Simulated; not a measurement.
# 1T-ZrS2 zigzag nanoribbon, bare edges, Se on S sites (60 atoms): geometry optimisation, part 2 of 2

How does 1T-ZrS2 zigzag nanoribbon, bare edges, Se on S sites (60 atoms) relax, and what do bonds, charges and levels look like afterwards?

Kohn-Sham DFT, PBE, PAW (set soft_2), plane waves.

The cell: 20 Zr, 35 S and 5 Se. The main run has no spin polarisation. The Brillouin zone is sampled at Γ only, in a cell whose periodic width is 15 Å.

So far. Step 2 (Relaxation): The relaxation changed the energy by -181 meV/atom, and atoms moved by 0.39 Å r.m.s., 1.8 Å at most.

### Step 4. Single point at the relaxed geometry

One more single point at the end of the walk gives the fuller output and checks the residual forces.

File input.yaml:

```yaml
crystal:
  lattice:
    - [14.64, 0.0, 0.0]
    - [0.0, 24.79171, 0.0]
    - [0.0, 0.0, 12.92]
  atoms:
    - { symbol: Zr, position: [6.0e-05, 0.20789, 0.48565] }
    - { symbol: S, position: [0.00131, 0.27702, 0.61201] }
    - { symbol: S, position: [0.13539, 0.22009, 0.38502] }
    - { symbol: Zr, position: [0.13122, 0.3257, 0.49361] }
    [... 50 atom lines left out ...]
    - { symbol: Zr, position: [0.88171, 0.5878, 0.51084] }
    - { symbol: S, position: [0.87951, 0.67006, 0.61924] }
    - { symbol: S, position: [0.75136, 0.6272, 0.39627] }
    - { symbol: Zr, position: [0.759, 0.71145, 0.50442] }
    - { symbol: S, position: [0.65978, 0.80399, 0.51814] }
    - { symbol: S, position: [0.8723, 0.77291, 0.43432] }
kpoints:
  mp_grid: { grid: [1, 1, 1] }
hamiltonian:
  xc: pbe
scf:
  occupations: { method: gaussian, width: 0.025 }
output:
  forces: true
  populations: intrinsic
  dos:
    method: { smearing: { sigma: 0.15 } }
    de: 0.1
    projected: { site_lists: { S: [S], Se: [Se], Zr: [Zr] } }
  eigenvalues: true
  write_density: true
  write_potential: true
  volumetric_format: npy
```

Command:

```sh
$ dft run input.yaml --threads 4 --pin off --max-ram 8192MiB --backend cpu --events-out ev --progress --plain --runs-dir out
```

Numbers of over 12 decimals in the logs are rounded to 6 here.

What it wrote:

```text
[...]
Crystal: 60 atoms, lattice volume = 4689.322 Å³
Basis set: ecut = 420 eV, 91781 PW (Γ), exchange–correlation on 200×360×180 points (8 copies of the dense FFT grid, shifted against one another)
Bands: 325, of which v1, the nominal top of the filled ones, is band 265 counted from 1 (264 counted from 0)
Symmetry: 1 space group operations
[...]
k-points: 1
[...]
SCF iter   1: F=—  HF=-142668.703561 eV  |F-HF|=—  |Δ(HF+E_count)|=         —  Δρ=4.37e-3  dr2=1.14e1  ethr=1.77e-3  ⟨swp⟩=8.0  Hψ=1372  notcnv=0  defer=29
[...]
SCF iter  19: F=-142667.601455 eV  HF=-142667.601455 eV  |F-HF|=6.34e-8  |Δ(HF+E_count)|=   2.32e-8  Δρ=7.29e-7  dr2=8.70e-8  ethr=1.89e-11  ⟨swp⟩=27.0  Hψ=2811  notcnv=0
SCF 1 converged in 19 iterations: F = -142667.601455 eV  dr2 = 8.70e-8
[...]
WARN: The output density's exchange-correlation potential varies sharply where the density is thin. Do not read a vacuum level from v_tot or v_xc, or from such a field of the output density. On a cell that repeats whose density bears no net charge and no dipole along the vacuum's axis use v_es (v_loc + v_h of the components); [...]
SCF converged after 19 iterations
Free energy (F): -142667.601455 eV
[...]
Internal energy: -142667.587599 eV  (E = F + TS)
E sigma→0 (E₀):  -142667.594527 eV
Entropy (-TS):   -0.013857 eV (-0.231 meV/atom)
Fermi energy:    -1.023758 eV
[...]
--- Forces (eV/Å), atoms counted from 1 ---
  atom   1  Zr     0.01391087    -0.00203641     0.01009132
  atom   2  S     -0.00733352     0.02063764    -0.00458014
  atom   3  S     -0.01779354     0.00557018     0.00282741
  atom   4  Zr    -0.00767510    -0.01644686     0.00712981
  atom   5  S      0.00793892     0.00082645     0.00661031
  atom   6  S     -0.00972349     0.00253918    -0.00037849
  atom   7  Zr     0.00109820    -0.00542296     0.00140781
  atom   8  S      0.00359485     0.00232949     0.00245380
  atom   9  S      0.00518532     0.00707768    -0.00284681
  atom  10  Zr     0.00465352     0.00603244     0.00765873
  atom  11  Se    -0.00427495    -0.00236495    -0.00378451
  atom  12  S      0.00566210     0.00474829    -0.00375041
  atom  13  Zr    -0.00100082     0.00203503    -0.00072989
  atom  14  S      0.00376914    -0.00453201    -0.00352136
[...]
atom  59  S      0.00361532     0.00103433     0.00331093
  atom  60  S      0.00888619    -0.00428730    -0.00073269
  max |Σ_I F_I| component: 7.56e-5 eV/Å
--- Band table (eV) ---
[...]
--- intrinsic populations: 60 sites ---
  site symbol       q [e]
     0     Zr     11.4078
     1      S      6.4093
     2      S      6.4244
[...]
59      S      6.4178
  spilling = 0.000000 (of n_electrons = 530.000000)
```

It took 76 s on 4 threads of Arm Neoverse V2, shared host; peak memory 4.7 GiB; 5 min of CPU time.

The program notes that the exchange-correlation potential is rough where the density is thin.

The run gave:

```yaml
free_energy: -142667.6015 eV
free_energy_per_atom: -2377.7934 eV/atom
scf_cycles: 19
r_m_s_force_component: 0.00786 eV/Å
longest_force: 0.03074 eV/Å
fermi_energy: -1.024 eV
levels_partly_filled_by_over_2_per_cent: 2
```

Intrinsic-atomic-orbital charges by element and coordination:

```csv
element,coordination,atoms,mean charge (e),spread,least,most
S,all,35,-0.354,0.102,-0.436,0.128
S,2,6,-0.295,0.0964,-0.418,-0.163
S,3,28,-0.384,0.0308,-0.436,-0.300
S,4,1,0.128,0,0.128,0.128
Se,all,5,-0.304,0.0745,-0.344,-0.155
Zr,all,20,0.695,0.108,0.368,0.794
Zr,3,4,0.498,0.0813,0.368,0.592
Zr,6,15,0.743,0.0276,0.685,0.794
Zr,7,1,0.774,0,0.774,0.774
```

Density of states as counts of states in windows of 0.5 eV (from the Fermi level), total and the larger projections:

```
from (eV)  to (eV)  total   S p  Zr d  Se p
      -10     -9.5    1.8   0.2   0.1   0.0
     -9.5       -6    0.0   0.0   0.0   0.0
       -6     -5.5    0.9   0.6   0.1   0.2
     -5.5       -5    6.5   3.9   1.2   0.5
       -5     -4.5   15.4   9.7   3.0   0.8
     -4.5       -4   30.0  19.5   6.8   1.2
       -4     -3.5   36.9  24.4   8.4   1.9
     -3.5       -3   39.7  25.9   9.7   2.2
       -3     -2.5   32.6  21.5   6.8   2.8
     -2.5       -2   24.6  16.7   3.6   3.3
       -2     -1.5   21.6  14.8   2.1   3.9
     -1.5       -1   16.7  10.5   1.6   4.1
       -1     -0.5    7.3   5.2   1.2   0.7
     -0.5        0    6.0   1.6   3.5   0.1
        0      0.5   13.0   2.6   8.6   0.3
      0.5        1   18.8   2.7  14.0   0.3
        1      1.5   18.9   3.2  13.8   0.5
      1.5        2   25.8   5.3  17.2   1.3
```

Between -26 and -10 eV lie 78 more states.

The stored curve holds about 318 of the 530 electrons; the rest, give or take the few that broadening carries across the Fermi level, lie in deeper levels below its range.

The levels nearest the highest filled one (over half full), pooled over k-points and spins:

| level less the highest filled one (eV) | occupation |
| --- | --- |
| -0.721 | 2 |
| -0.675 | 2 |
| -0.395 | 2 |
| -0.0564 | 2 |
| -0.0357 | 2.00 |
| 0 | 1.77 |
| 0.0423 | 0.232 |
| 0.196 | 0 |
| 0.276 | 0 |
| 0.298 | 0 |
| 0.426 | 0 |
| 0.523 | 0 |

Electrostatic potential energy in the ab plane at fractional z = 0.621, with atoms of S and Se within 0.2 Å of it. With pseudopotentials it is smooth inside the atoms' cores, unlike the true potential.

Ten even steps from '0' (-35 eV) to '9' (4 eV), each cell a mean:
```
99999999999999999999999999999999999999999
99999999999999999999999999999999999999999
99999999999999999999999999999999999999999
99899999899999999999987899999999999999999
51002640004899999998400037899999999999998
75346874347999999998755579999999999999999
99999899999999888888889998889988899889999
99755555899984000388998720015899873011589
99865556899997444799999864458999986334799
99998899999998888899889888889999998888899
23689998511158888851113788887311268888852
12589998622258999974235899998422379999841
88999999988899999998888999999888899999998
89864346899885455578888731137888885334789
99840114899986555579999732237999973011689
99998889999999888899999988889999998888999
35789898743358888862113789887323588888864
00489998610027999863113799985111379999730
88899999988889999988888899998888999999988
88899999998899999988888899998888999999988
99999999999999999999999999999999999999999
99999999999999999999999999999999999999999
99999999999999999999999999999999999999999
99999999999999999999999999999999999999999
```
Columns run along a (14.6 Å; values clipped at the 3rd and 97th percentile), rows up along b (24.8 Å). Atoms in or near the plane, at fractional coordinates: S at (0.00, 0.28), S at (0.13, 0.41), S at (0.00, 0.54), Se at (0.13, 0.67), S at (0.06, 0.80), S at (0.26, 0.28), Se at (0.37, 0.41), S at (0.25, 0.54), S at (0.37, 0.67), S at (0.20, 0.80), S at (0.50, 0.29), S at (0.63, 0.41), S at (0.50, 0.54), S at (0.63, 0.67) and more.

Valence density in the ab plane at fractional z = 0.621, with atoms of S and Se within 0.2 Å of it. It is the smooth field of the valence electrons, not physical close to the nuclei.

Values in units of 1e0 e/Å³, 13 rows by 16 columns, each cell a mean:
```
0.0 0.0 0.0 0.0 0.0 0.0 0.0 0.0 0.0 0.0 0.0 0.0 0.0 0.0 0.0 0.0
0.0 0.0 0.0 0.0 0.0 0.0 0.0 0.0 0.1 0.0 0.0 0.0 0.0 0.0 0.0 0.0
0.7 0.8 0.7 0.8 0.3 0.0 0.0 0.2 0.8 0.7 0.2 0.1 0.0 0.0 0.0 0.1
0.2 0.4 0.4 0.2 0.1 0.3 0.3 0.1 0.2 0.3 0.4 0.1 0.1 0.2 0.3 0.1
0.1 3.0 6.2 0.2 0.1 0.6 0.6 0.2 0.1 0.6 0.7 0.2 0.1 0.6 0.7 0.2
0.5 0.2 0.1 0.5 0.5 0.2 0.1 0.6 0.6 0.2 0.1 0.5 0.5 0.2 0.1 0.5
0.5 0.1 0.1 0.4 0.5 0.1 0.1 0.4 0.4 0.1 0.1 0.4 0.5 0.1 0.1 0.4
0.1 0.7 0.8 0.2 0.2 3.0 5.0 0.2 0.1 0.7 0.8 0.2 0.1 0.7 0.7 0.2
0.2 0.2 0.2 0.2 0.3 0.2 0.2 0.3 0.3 0.2 0.2 0.3 0.2 0.2 0.2 0.2
0.8 0.2 0.1 0.6 0.8 0.3 0.1 0.6 0.7 0.2 0.2 0.7 0.7 0.1 0.1 0.7
0.1 0.0 0.0 0.0 0.0 0.0 0.0 0.0 0.0 0.0 0.0 0.0 0.0 0.0 0.0 0.0
0.0 0.0 0.0 0.0 0.0 0.0 0.0 0.0 0.0 0.0 0.0 0.0 0.0 0.0 0.0 0.0
0.0 0.0 0.0 0.0 0.0 0.0 0.0 0.0 0.0 0.0 0.0 0.0 0.0 0.0 0.0 0.0
```
Columns run along a (14.6 Å), rows up along b (24.8 Å). Atoms in or near the plane, at fractional coordinates: S at (0.00, 0.28), S at (0.13, 0.41), S at (0.00, 0.54), Se at (0.13, 0.67), S at (0.06, 0.80), S at (0.26, 0.28), Se at (0.37, 0.41), S at (0.25, 0.54), S at (0.37, 0.67), S at (0.20, 0.80), S at (0.50, 0.29), S at (0.63, 0.41), S at (0.50, 0.54), S at (0.63, 0.67) and more.

Mean intrinsic-atomic-orbital charges: S -0.35, Se -0.30, Zr +0.70 e. Within 0.4 eV of the Fermi level the largest share is Zr d (65 % of the projected weight).

The surroundings of S12, picked at random, nearest first, numbered as they follow in the input and with coordinates relative to it.

```
atom      x      y      z  distance (Å)  bonds  intrinsic-atomic-orbital charge (e)
 S12   0.00   0.00   0.00          0.00      3                                -0.38
Zr55  -1.71  -0.91   1.58          2.50      6                                 0.76
Zr10   1.85  -0.93   1.41          2.50      6                                 0.73
Zr13   0.09   2.37   1.38          2.75      6                                 0.74
 S15   1.80   2.92  -0.26          3.44      2                                -0.35
 S57  -3.62   0.07   0.10          3.62      3                                -0.38
 S56  -1.75   1.13   2.98          3.63      3                                -0.39
Se54  -1.80  -3.15  -0.17          3.63      3                                -0.34
  S8   0.05  -2.21   2.90          3.65      3                                -0.40
  S9   1.84  -3.22  -0.03          3.71      3                                -0.37
 S27   3.71  -0.02  -0.03          3.71      3                                -0.37
Se11   1.87   1.04   3.07          3.75      3                                -0.34
 S60  -1.85   3.68   0.59          4.16      2                                -0.42
```

The column of bonds counts only the pairs S-S within 2.37 Å, S-Zr within 3.28 Å, S-Se within 2.54 Å, Zr-Se within 3.23 Å; other neighbours, such as metal atoms beside each other in a compound, aren't counted, and periodic images can show an atom twice.

### Step 5. Outcome

```
energy change in the relaxation : -180.9 meV/atom
r.m.s. displacement             : 0.386 Å
largest displacement            : 1.809 Å
free energy per atom            : -2377.7934 eV/atom
r.m.s. force component          : 0.00786 eV/Å
wall time of the 2 DFT runs     : 18 min
```

In words: Relaxation lowers the energy by 181 meV/atom and moves atoms by 0.39 Å r.m.s. By the final cutoffs 0 of 108 bonded pairs parted and 4 joined. First to last step the energy falls by 10.853 eV; the largest move, 1.81 Å, is that of S59. With the cutoffs above, 80 % of S atoms have 3, all Se atoms have 3 and 75 % of Zr atoms have 6 bonded neighbours. Counting bands leaves a spacing of only 0.042 eV (at Γ alone), which the smearing bridges: 2 levels are partly filled by over 2 %, so a gap, if any, is small at this level.

[Logs are printed without paths, hosts, clocks, repeated set-up lines and the standing remarks that a program may print on its own settings, such as how far it seeks lower states.]

[Hosts, paths, dates, database ids (printed as entryN), source tags and the programs' standing remarks are cut or masked in the printed files.]
